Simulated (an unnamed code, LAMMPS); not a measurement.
# How settings change the result for glassy 54SiO2-18MgO-26ZnO-3NiO (mol %) (99 atoms), part 2 of 4

One fixed geometry of glassy 54SiO2-18MgO-26ZnO-3NiO (mol %) (99 atoms) is solved on a ladder of settings. A setting counts as converged where the r.m.s. difference of forces stays under 1 % of the r.m.s. force.

unnamed code; Kohn-Sham DFT, PBE, PAW (set soft_2), plane waves.

The cell: 21 Si, 7 Mg, 10 Zn, 1 Ni and 60 O. The quench rate of 10 K/ps far exceeds what a furnace or splat quench reaches. The network of bonds at the start is that of the classical potential that made the cell. Without a Hubbard term or exact exchange, open shells on Ni are likely too delocalised. The Brillouin zone is sampled at Γ only, in a cell whose shortest periodic width is 11 Å.

So far. Step 3 (Plane-wave single point): The r.m.s. force component of 1.3 eV/Å and the pressure of 5.1 GPa set the scale for the differences below.

### Step 4. Accuracy high

The program's preset is set to high. The cutoff stays at 420 eV, so this doesn't test the plane-wave basis.

Input file input.yaml:

```yaml
crystal:
  lattice:
    - [10.93082, 0.0, 0.0]
    - [0.0, 10.93082, 0.0]
    - [0.0, 0.0, 10.93082]
  atoms:
    [... the 99 atom lines of step 3 ...]
magnetization:
  spin_polarized: true
kpoints:
  mp_grid: { grid: [1, 1, 1] }
hamiltonian:
  xc: pbe
scf:
  occupations: { method: fermi_dirac, width: 0.05 }
output:
  forces: true
  stress: true
  populations: true
  dos:
    method: { smearing: { sigma: 0.08 } }
    de: 0.1
    projected: { site_lists: { Mg: [Mg], Ni: [Ni], O: [O], Si: [Si], Zn: [Zn] } }
  eigenvalues: true
accuracy: high
```

Run with:

```
> dft run input.yaml --threads 4 --pin off --max-ram 8192MiB --backend cpu --events-out ev --progress --plain --runs-dir out
```

Numbers of over 12 decimals in the logs are rounded to 6 here.

What it wrote:

```text
[...]
Crystal: 99 atoms, lattice volume = 1306.045 Å³
Basis set: ecut = 420 eV, 25533 PW (Γ), exchange–correlation on 180×180×180 points (8 copies of the dense FFT grid, shifted against one another)
Bands: 426, of which v1, the nominal top of the filled ones, is band 326 counted from 1 (325 counted from 0)
Symmetry: 1 space group operations
[...]
k-points: 1
[...]
Starting moments: Σ|m| = 2 μB on 1 of 99 sites
[...]
SCF iter   1: F=—  HF=-100034.342363 eV  |F-HF|=—  |Δ(HF+E_count)|=         —  Δρ=8.60e-2 (↑5.72e-2 ↓8.60e-2)  dr2=2.39e2  dr2_m=7.47e0  M=0.002 μB ∫|m|=0.135 μB  β_m=0.30  ethr=3.10e-3  ⟨swp⟩=7.0  Hψ=3345  notcnv=0  defer=162
[...]
SCF iter   3: F=—  HF=-99982.669385 eV  |F-HF|=—  |Δ(HF+E_count)|=    9.44e0  Δρ=7.83e-2 (↑3.21e-2 ↓7.83e-2)  dr2=1.39e2  dr2_m=7.76e0  M=3.379 μB ∫|m|=3.425 μB  β_m=1.00  ethr=3.10e-3  ⟨swp⟩=3.0  Hψ=1656  notcnv=0  defer=190
[...]
SCF iter   9: F=—  HF=-99970.574344 eV  |F-HF|=—  |Δ(HF+E_count)|=   1.52e-1  Δρ=5.75e-3 (↑2.68e-3 ↓5.75e-3)  dr2=1.27e0  dr2_m=5.45e-2  M=1.971 μB ∫|m|=2.055 μB  β_m=0.30  ethr=2.26e-4  ⟨swp⟩=3.0  Hψ=1328  notcnv=0  defer=190
[...]
SCF iter  14: F=—  HF=-99970.429827 eV  |F-HF|=—  |Δ(HF+E_count)|=   1.41e-2  Δρ=1.08e-3 (↑8.46e-4 ↓1.08e-3)  dr2=3.49e-2  dr2_m=8.44e-4  M=1.999 μB ∫|m|=2.099 μB  β_m=0.72  ethr=1.20e-5  ⟨swp⟩=2.5  Hψ=1188  notcnv=0  defer=189
[...]
SCF iter  25: F=—  HF=-99970.418208 eV  |F-HF|=—  |Δ(HF+E_count)|=   2.98e-9  Δρ=3.61e-7 (↑2.81e-7 ↓3.61e-7)  dr2=3.03e-9  dr2_m=1.21e-10  M=2.000 μB ∫|m|=2.102 μB  β_m=0.66  ethr=1.00e-12  ⟨swp⟩=2.0  Hψ=1309  notcnv=0
SCF iter  26: F=-99970.418208 eV  HF=-99970.418208 eV  |F-HF|=7.28e-11  |Δ(HF+E_count)|=  5.38e-10  Δρ=1.09e-7 (↑6.03e-8 ↓1.09e-7)  dr2=1.98e-10  dr2_m=2.37e-11  M=2.000 μB ∫|m|=2.102 μB  ethr=1.00e-12  ⟨swp⟩=2.5  Hψ=2546  notcnv=0
SCF 1 converged in 26 iterations: F = -99970.418208 eV  dr2 = 1.98e-10
[...]
SCF converged after 26 iterations
Magnetization: 1.9996 μB (326.9998 up, 325.0002 down)
Absolute magnetization: 2.1012 μB (∫|ρ↑−ρ↓|, with the PAW one-centre terms)
[...]
Per-site moments (μB) at R_I (Å): [(9.928240729926878e-6, 0.622011), (8.29888160672573e-5, 0.629886), (8.44786072889197e-7, 0.652087), (-6.875216241305015e-7, 0.621748), (-1.1737512746016767e-5, 0.658003), [...]
Free energy (F): -99970.418208 eV
[...]
Internal energy: -99970.417806 eV  (E = F + TS)
E sigma→0 (E₀):  -99970.418007 eV
Entropy (-TS):   -0.000402 eV (-0.004 meV/atom)
Fermi energy:    4.514287 eV
[...]
Σ components = -99970.418208   (vs F -99970.418208, Δ=0.00e0)
--- Forces (eV/Å), atoms counted from 1 ---
  atom   1  Si     2.69475075    -0.47482738    -3.31370590
  atom   2  Si    -2.56173155     2.66840347     0.40949748
  atom   3  Si    -0.51681565     1.63110393    -0.46908892
  atom   4  Si     1.62682617    -2.38910934     3.30966252
[...]
atom  99  O     -0.12441700    -0.07272608    -0.45548364
  max |Σ_I F_I| component: 6.32e-6 eV/Å
--- Stress (GPa, compression-positive) ---
        6.452970      -0.674260      -0.349149
       -0.674260       3.234272       0.970327
       -0.349146       0.970326       5.762414
  P = ⅓ Tr σ = 5.1499 GPa (51.499 kbar)
--- Band table (eV) ---
[...]
--- Löwdin populations: 99 sites ---
  site symbol       q [e]    m [muB]
     0     Si      2.3399    -0.0000
     1     Si      2.2082     0.0001
     2     Si      2.3230    -0.0000
[...]
98      O      6.9896     0.0001
  spilling = 0.010895 (of n_electrons = 652.000000)
```

It took 84 s on 4 threads of Intel Xeon Platinum 8175M at 2.50GHz (Skylake/Cascade Lake), shared host; peak memory 3.5 GiB; 5.4 min of CPU time.

Forces differ from the reference by 0.009 meV/Å r.m.s., 7.0e-4 % of their size, well within a tolerance of 1 %.

### Step 5. Functional revPBE

This functional strengthens the gradient correction of exchange, which tends to weaken binding against PBE.

This step: Kohn-Sham DFT, revPBE, PAW (set soft_2), plane waves (unnamed code).

input.yaml, as its differences from that of step 4:

```diff
@@ -12,3 +12,3 @@
 hamiltonian:
-  xc: pbe
+  xc: revpbe
 scf:
@@ -20,3 +20,3 @@
   dos:
-    method: { smearing: { sigma: 0.08 } }
+    method: { smearing: { sigma: 0.1 } }
     de: 0.1
@@ -24,2 +24 @@
   eigenvalues: true
-accuracy: high
```

What it wrote:

```text
[...]
Crystal: 99 atoms, lattice volume = 1306.045 Å³
Basis set: ecut = 420 eV, 25533 PW (Γ), exchange–correlation on 150×150×150 points (8 copies of the dense FFT grid, shifted against one another)
Bands: 426, of which v1, the nominal top of the filled ones, is band 326 counted from 1 (325 counted from 0)
Symmetry: 1 space group operations
[...]
k-points: 1
[...]
Starting moments: Σ|m| = 2 μB on 1 of 99 sites
[...]
SCF iter   1: F=—  HF=-100212.028094 eV  |F-HF|=—  |Δ(HF+E_count)|=         —  Δρ=8.66e-2 (↑5.79e-2 ↓8.66e-2)  dr2=2.42e2  dr2_m=7.48e0  M=0.002 μB ∫|m|=0.135 μB  β_m=0.30  ethr=3.10e-3  ⟨swp⟩=7.0  Hψ=3345  notcnv=0  defer=162
[...]
SCF iter   3: F=—  HF=-100160.405249 eV  |F-HF|=—  |Δ(HF+E_count)|=    9.21e0  Δρ=7.93e-2 (↑3.20e-2 ↓7.93e-2)  dr2=1.40e2  dr2_m=8.13e0  M=3.423 μB ∫|m|=3.475 μB  β_m=1.00  ethr=3.10e-3  ⟨swp⟩=3.0  Hψ=1657  notcnv=0  defer=190
[...]
SCF iter   9: F=—  HF=-100149.162640 eV  |F-HF|=—  |Δ(HF+E_count)|=   1.22e-1  Δρ=4.43e-3 (↑2.60e-3 ↓4.43e-3)  dr2=1.08e0  dr2_m=2.76e-2  M=1.987 μB ∫|m|=2.076 μB  β_m=0.30  ethr=2.14e-4  ⟨swp⟩=3.0  Hψ=809  notcnv=0  defer=189
[...]
SCF iter  14: F=—  HF=-100149.101627 eV  |F-HF|=—  |Δ(HF+E_count)|=   1.79e-2  Δρ=1.07e-3 (↑7.13e-4 ↓1.07e-3)  dr2=3.04e-2  dr2_m=1.20e-3  M=1.999 μB ∫|m|=2.104 μB  β_m=0.75  ethr=1.33e-5  ⟨swp⟩=2.5  Hψ=1197  notcnv=0  defer=189
[...]
SCF iter  21: F=—  HF=-100149.094767 eV  |F-HF|=—  |Δ(HF+E_count)|=   1.78e-7  Δρ=3.40e-6 (↑1.92e-6 ↓3.40e-6)  dr2=2.56e-7  dr2_m=1.96e-8  M=2.000 μB ∫|m|=2.106 μB  β_m=0.75  ethr=6.50e-10  ⟨swp⟩=2.0  Hψ=1305  notcnv=0  defer=189
SCF iter  22: F=-100149.094768 eV  HF=-100149.094768 eV  |F-HF|=9.17e-9  |Δ(HF+E_count)|=   3.16e-7  Δρ=1.71e-6 (↑1.01e-6 ↓1.71e-6)  dr2=5.28e-8  dr2_m=5.67e-9  M=2.000 μB ∫|m|=2.106 μB  ethr=1.53e-11  ⟨swp⟩=15.0  Hψ=5030  notcnv=0
SCF 1 converged in 22 iterations: F = -100149.094768 eV  dr2 = 5.28e-8
[...]
SCF converged after 22 iterations
Magnetization: 1.9997 μB (326.9999 up, 325.0001 down)
Absolute magnetization: 2.1060 μB (∫|ρ↑−ρ↓|, with the PAW one-centre terms)
[...]
Per-site moments (μB) at R_I (Å): [(9.359778279384063e-6, 0.622011), (8.16633188923108e-5, 0.629886), (7.951002255428734e-7, 0.652087), (-6.571077939579329e-7, 0.621748), (-1.1946251613997789e-5, 0.658003), [...]
Free energy (F): -100149.094768 eV
[...]
Internal energy: -100149.094485 eV  (E = F + TS)
E sigma→0 (E₀):  -100149.094626 eV
Entropy (-TS):   -0.000283 eV (-0.003 meV/atom)
Fermi energy:    4.680018 eV
[...]
Σ components = -100149.094768   (vs F -100149.094768, Δ=0.00e0)
--- Forces (eV/Å), atoms counted from 1 ---
  atom   1  Si     2.71351553    -0.48380486    -3.33275138
  atom   2  Si    -2.57154514     2.68476315     0.42992537
  atom   3  Si    -0.49921645     1.65927257    -0.48090052
  atom   4  Si     1.61710979    -2.42999908     3.32832651
[...]
atom  99  O     -0.08641651    -0.08232377    -0.52871201
  max |Σ_I F_I| component: 4.36e-5 eV/Å
--- Stress (GPa, compression-positive) ---
        9.034399      -0.677744      -0.321253
       -0.677735       5.863483       0.985437
       -0.321280       0.985425       8.393893
  P = ⅓ Tr σ = 7.7639 GPa (77.639 kbar)
--- Band table (eV) ---
[...]
--- Löwdin populations: 99 sites ---
  site symbol       q [e]    m [muB]
     0     Si      2.3274    -0.0000
     1     Si      2.1939     0.0001
     2     Si      2.3095    -0.0000
[...]
98      O      6.9984     0.0001
  spilling = 0.010803 (of n_electrons = 652.000000)
```

It took 70 s on 4 threads; peak memory 3.2 GiB; 4.4 min of CPU time.

Forces differ from the reference by 44 meV/Å r.m.s., 3.3 % of their size; the pressure by +2.6 GPa and the gap by +0.039 eV.

### Step 6. Functional BLYP

BLYP pairs Becke exchange with LYP correlation, a common choice for molecules and liquids; it tends to underbind solids.

This step: Kohn-Sham DFT, BLYP, PAW (set soft_2), plane waves (unnamed code).

input.yaml, as its differences from that of step 5:

```diff
@@ -12,3 +12,3 @@
 hamiltonian:
-  xc: revpbe
+  xc: blyp
 scf:
@@ -20,3 +20,3 @@
   dos:
-    method: { smearing: { sigma: 0.1 } }
+    method: { smearing: { sigma: 0.08 } }
     de: 0.1
```

What it wrote:

```text
[...]
Crystal: 99 atoms, lattice volume = 1306.045 Å³
Basis set: ecut = 420 eV, 25533 PW (Γ), exchange–correlation on 150×150×150 points (8 copies of the dense FFT grid, shifted against one another)
Bands: 426, of which v1, the nominal top of the filled ones, is band 326 counted from 1 (325 counted from 0)
Symmetry: 1 space group operations
[...]
k-points: 1
[...]
Starting moments: Σ|m| = 2 μB on 1 of 99 sites
[...]
SCF iter   1: F=—  HF=-100369.576819 eV  |F-HF|=—  |Δ(HF+E_count)|=         —  Δρ=8.89e-2 (↑6.17e-2 ↓8.89e-2)  dr2=2.63e2  dr2_m=7.43e0  M=0.001 μB ∫|m|=0.130 μB  β_m=0.30  ethr=3.10e-3  ⟨swp⟩=6.0  Hψ=3344  notcnv=0  defer=162
[...]
SCF iter   3: F=—  HF=-100309.014647 eV  |F-HF|=—  |Δ(HF+E_count)|=    1.21e1  Δρ=7.70e-2 (↑3.14e-2 ↓7.70e-2)  dr2=1.33e2  dr2_m=7.64e0  M=3.370 μB ∫|m|=3.391 μB  β_m=1.00  ethr=3.10e-3  ⟨swp⟩=3.0  Hψ=1656  notcnv=0  defer=190
[...]
SCF iter   9: F=—  HF=-100296.463613 eV  |F-HF|=—  |Δ(HF+E_count)|=   2.01e-1  Δρ=7.13e-3 (↑2.74e-3 ↓7.13e-3)  dr2=1.60e0  dr2_m=8.70e-2  M=1.950 μB ∫|m|=2.033 μB  β_m=0.30  ethr=2.59e-4  ⟨swp⟩=3.0  Hψ=1328  notcnv=0  defer=190
[...]
SCF iter  14: F=—  HF=-100296.202940 eV  |F-HF|=—  |Δ(HF+E_count)|=   2.28e-2  Δρ=1.10e-3 (↑8.39e-4 ↓1.10e-3)  dr2=3.75e-2  dr2_m=8.82e-4  M=1.999 μB ∫|m|=2.098 μB  β_m=0.67  ethr=1.53e-5  ⟨swp⟩=3.0  Hψ=1506  notcnv=0  defer=188
[...]
SCF iter  22: F=—  HF=-100296.188890 eV  |F-HF|=—  |Δ(HF+E_count)|=   1.81e-7  Δρ=5.43e-6 (↑2.48e-6 ↓5.43e-6)  dr2=5.50e-7  dr2_m=3.84e-8  M=1.999 μB ∫|m|=2.101 μB  β_m=0.69  ethr=6.27e-10  ⟨swp⟩=2.0  Hψ=1294  notcnv=0  defer=188
SCF iter  23: F=-100296.188890 eV  HF=-100296.188890 eV  |F-HF|=1.75e-8  |Δ(HF+E_count)|=   4.97e-8  Δρ=1.18e-6 (↑7.27e-7 ↓1.18e-6)  dr2=2.30e-8  dr2_m=2.46e-9  M=1.999 μB ∫|m|=2.101 μB  ethr=1.53e-11  ⟨swp⟩=14.0  Hψ=5372  notcnv=0
SCF 1 converged in 23 iterations: F = -100296.188890 eV  dr2 = 2.30e-8
[...]
SCF converged after 23 iterations
Magnetization: 1.9995 μB (326.9997 up, 325.0003 down)
Absolute magnetization: 2.1003 μB (∫|ρ↑−ρ↓|, with the PAW one-centre terms)
[...]
Per-site moments (μB) at R_I (Å): [(9.793693220991738e-6, 0.622011), (7.769418684164634e-5, 0.629886), (8.336264145226092e-7, 0.652087), (-7.681702416460454e-7, 0.621748), (-1.1133630417528908e-5, 0.658003), [...]
Free energy (F): -100296.188890 eV
[...]
Internal energy: -100296.188390 eV  (E = F + TS)
E sigma→0 (E₀):  -100296.188640 eV
Entropy (-TS):   -0.000500 eV (-0.005 meV/atom)
Fermi energy:    4.754284 eV
[...]
Σ components = -100296.188890   (vs F -100296.188890, Δ=0.00e0)
--- Forces (eV/Å), atoms counted from 1 ---
  atom   1  Si     2.64160368    -0.54622821    -3.26464663
  atom   2  Si    -2.50118376     2.59839270     0.41002360
  atom   3  Si    -0.63743980     1.57410796    -0.46011816
  atom   4  Si     1.57924801    -2.37902004     3.18279893
[...]
atom  99  O     -0.08015229     0.02004999    -0.46082210
  max |Σ_I F_I| component: 5.30e-5 eV/Å
--- Stress (GPa, compression-positive) ---
        8.257024      -0.748703      -0.363453
       -0.748693       5.104025       0.986271
       -0.363479       0.986267       7.735725
  P = ⅓ Tr σ = 7.0323 GPa (70.323 kbar)
--- Band table (eV) ---
[...]
--- Löwdin populations: 99 sites ---
  site symbol       q [e]    m [muB]
     0     Si      2.3139    -0.0000
     1     Si      2.1872     0.0001
     2     Si      2.2971    -0.0000
[...]
98      O      6.9989     0.0001
  spilling = 0.010648 (of n_electrons = 652.000000)
```

Wall time 73 s (4 threads); peak memory 3.2 GiB.

Forces differ from the reference by 55 meV/Å r.m.s., 4.2 % of their size; the pressure by +1.9 GPa and the gap by -0.022 eV.

### Step 7. Cutoff 250 eV

The basis is cut, and this run measures the price in accuracy. It goes from 420 to 250 eV.

This step: Kohn-Sham DFT, PBE, PAW (set soft_2), plane waves (unnamed code).

input.yaml, the sections that differ from step 6:

```yaml
hamiltonian:
  xc: pbe
output:
  forces: true
  stress: true
  populations: intrinsic
  dos:
    method: { smearing: { sigma: 0.1 } }
    de: 0.1
    projected: { site_lists: { Mg: [Mg], Ni: [Ni], O: [O], Si: [Si], Zn: [Zn] } }
  eigenvalues: true
basis:
  ecutwfc: "250 eV"
# crystal, magnetization, kpoints, scf: as in step 6
```

What it wrote:

```text
Warning: basis.ecutwfc = 250 eV is below the records' recommended 420 eV, and the density's cutoff is lower with it unless basis.ecutrho_ratio is high enough to keep the records' density cutoff: compare with a run at a higher cutoff
[...]
Crystal: 99 atoms, lattice volume = 1306.045 Å³
Basis set: ecut = 250 eV, 11753 PW (Γ), exchange–correlation on 120×120×120 points (8 copies of the dense FFT grid, shifted against one another)
Bands: 426, of which v1, the nominal top of the filled ones, is band 326 counted from 1 (325 counted from 0)
Symmetry: 1 space group operations
[...]
k-points: 1
[...]
Starting moments: Σ|m| = 2 μB on 1 of 99 sites
[...]
SCF iter   1: F=—  HF=-99899.342033 eV  |F-HF|=—  |Δ(HF+E_count)|=         —  Δρ=8.14e-2 (↑5.20e-2 ↓8.14e-2)  dr2=2.01e2  dr2_m=7.51e0  M=0.002 μB ∫|m|=0.136 μB  β_m=0.30  ethr=3.10e-3  ⟨swp⟩=6.0  Hψ=3421  notcnv=0  defer=89
[...]
SCF iter  24: F=-99846.533825 eV  HF=-99846.533825 eV  |F-HF|=1.25e-8  |Δ(HF+E_count)|=   3.52e-8  Δρ=9.32e-7 (↑6.95e-7 ↓9.32e-7)  dr2=2.32e-8  dr2_m=1.07e-9  M=1.998 μB ∫|m|=2.465 μB  ethr=1.53e-11  ⟨swp⟩=14.0  Hψ=4623  notcnv=0
SCF 1 converged in 24 iterations: F = -99846.533825 eV  dr2 = 2.32e-8
[...]
SCF converged after 24 iterations
Magnetization: 1.9982 μB (326.9991 up, 325.0009 down)
Absolute magnetization: 2.4639 μB (∫|ρ↑−ρ↓|, with the PAW one-centre terms)
[...]
Per-site moments (μB) at R_I (Å): [(1.5767454361931742e-5, 0.622011), (8.521338106856086e-5, 0.629886), (-5.965476831840127e-6, 0.652087), (1.4508094843341725e-6, 0.621748), (-1.772685207504986e-5, 0.658003), [...]
Free energy (F): -99846.533825 eV
[...]
Internal energy: -99846.532277 eV  (E = F + TS)
E sigma→0 (E₀):  -99846.533051 eV
Entropy (-TS):   -0.001548 eV (-0.016 meV/atom)
Fermi energy:    4.397487 eV
[...]
--- Forces (eV/Å), atoms counted from 1 ---
  atom   1  Si     2.46141666    -0.52547992    -3.13507600
  atom   2  Si    -2.34426444     2.53039027     0.32162601
  atom   3  Si    -0.56129567     1.59237373    -0.56613815
  atom   4  Si     1.43528299    -2.28290457     3.13223071
  atom   5  Si     1.15841785     0.69613614    -0.97226215
  atom   6  Si     2.78243195     1.52373715     0.39939930
  atom   7  Si     0.59132243     0.92722020     0.07507349
  atom   8  Si    -2.47026652    -0.01082895    -0.35141254
  atom   9  Si     1.17152706    -0.62792492    -2.73191178
  atom  10  Si     3.18364318    -0.22003625    -0.71819522
  atom  11  Si    -1.50946569     1.69702935    -0.17064646
  atom  12  Si    -1.14765151    -0.84072143    -0.40117657
  atom  13  Si    -1.14719059     0.27854877     2.84278828
  atom  14  Si     1.31611541    -1.76619495     0.49955691
[...]
atom  98  O      0.99164113    -0.18803697    -0.38916609
  atom  99  O      0.00626936     0.06181758    -0.77615238
  max |Σ_I F_I| component: 9.48e-4 eV/Å
--- Stress (GPa, compression-positive) ---
        7.910332      -0.712638      -0.362172
       -0.712636       5.193443       0.915426
       -0.362181       0.915423       7.143474
  P = ⅓ Tr σ = 6.7491 GPa (67.491 kbar)
--- Band table (eV) ---
[...]
--- intrinsic populations: 99 sites ---
  site symbol       q [e]    m [muB]
     0     Si      2.3233    -0.0000
     1     Si      2.1907     0.0001
     2     Si      2.3085    -0.0000
[...]
98      O      7.1204     0.0001
  spilling = 0.000000 (of n_electrons = 652.000000)
```

Run time: 42 s. Hardware: 4 threads; peak memory 1.8 GiB.

The program notes that the cutoff lies under the one recommended for these potentials.

Forces differ from the reference by 163 meV/Å r.m.s., 12 % of their size, far over a tolerance of 1 %; the energy by +1251 meV/atom, the pressure by +1.6 GPa and the gap by -0.14 eV. The setting is coarser than the default on purpose.

[end of part 2 of 4]

[Logs are printed without paths, hosts, clocks, repeated set-up lines and the standing remarks that a program may print on its own settings, such as how far it seeks lower states.]

[Hosts, paths, dates, database ids (printed as entryN), source tags and the programs' standing remarks are cut or masked in the printed files.]
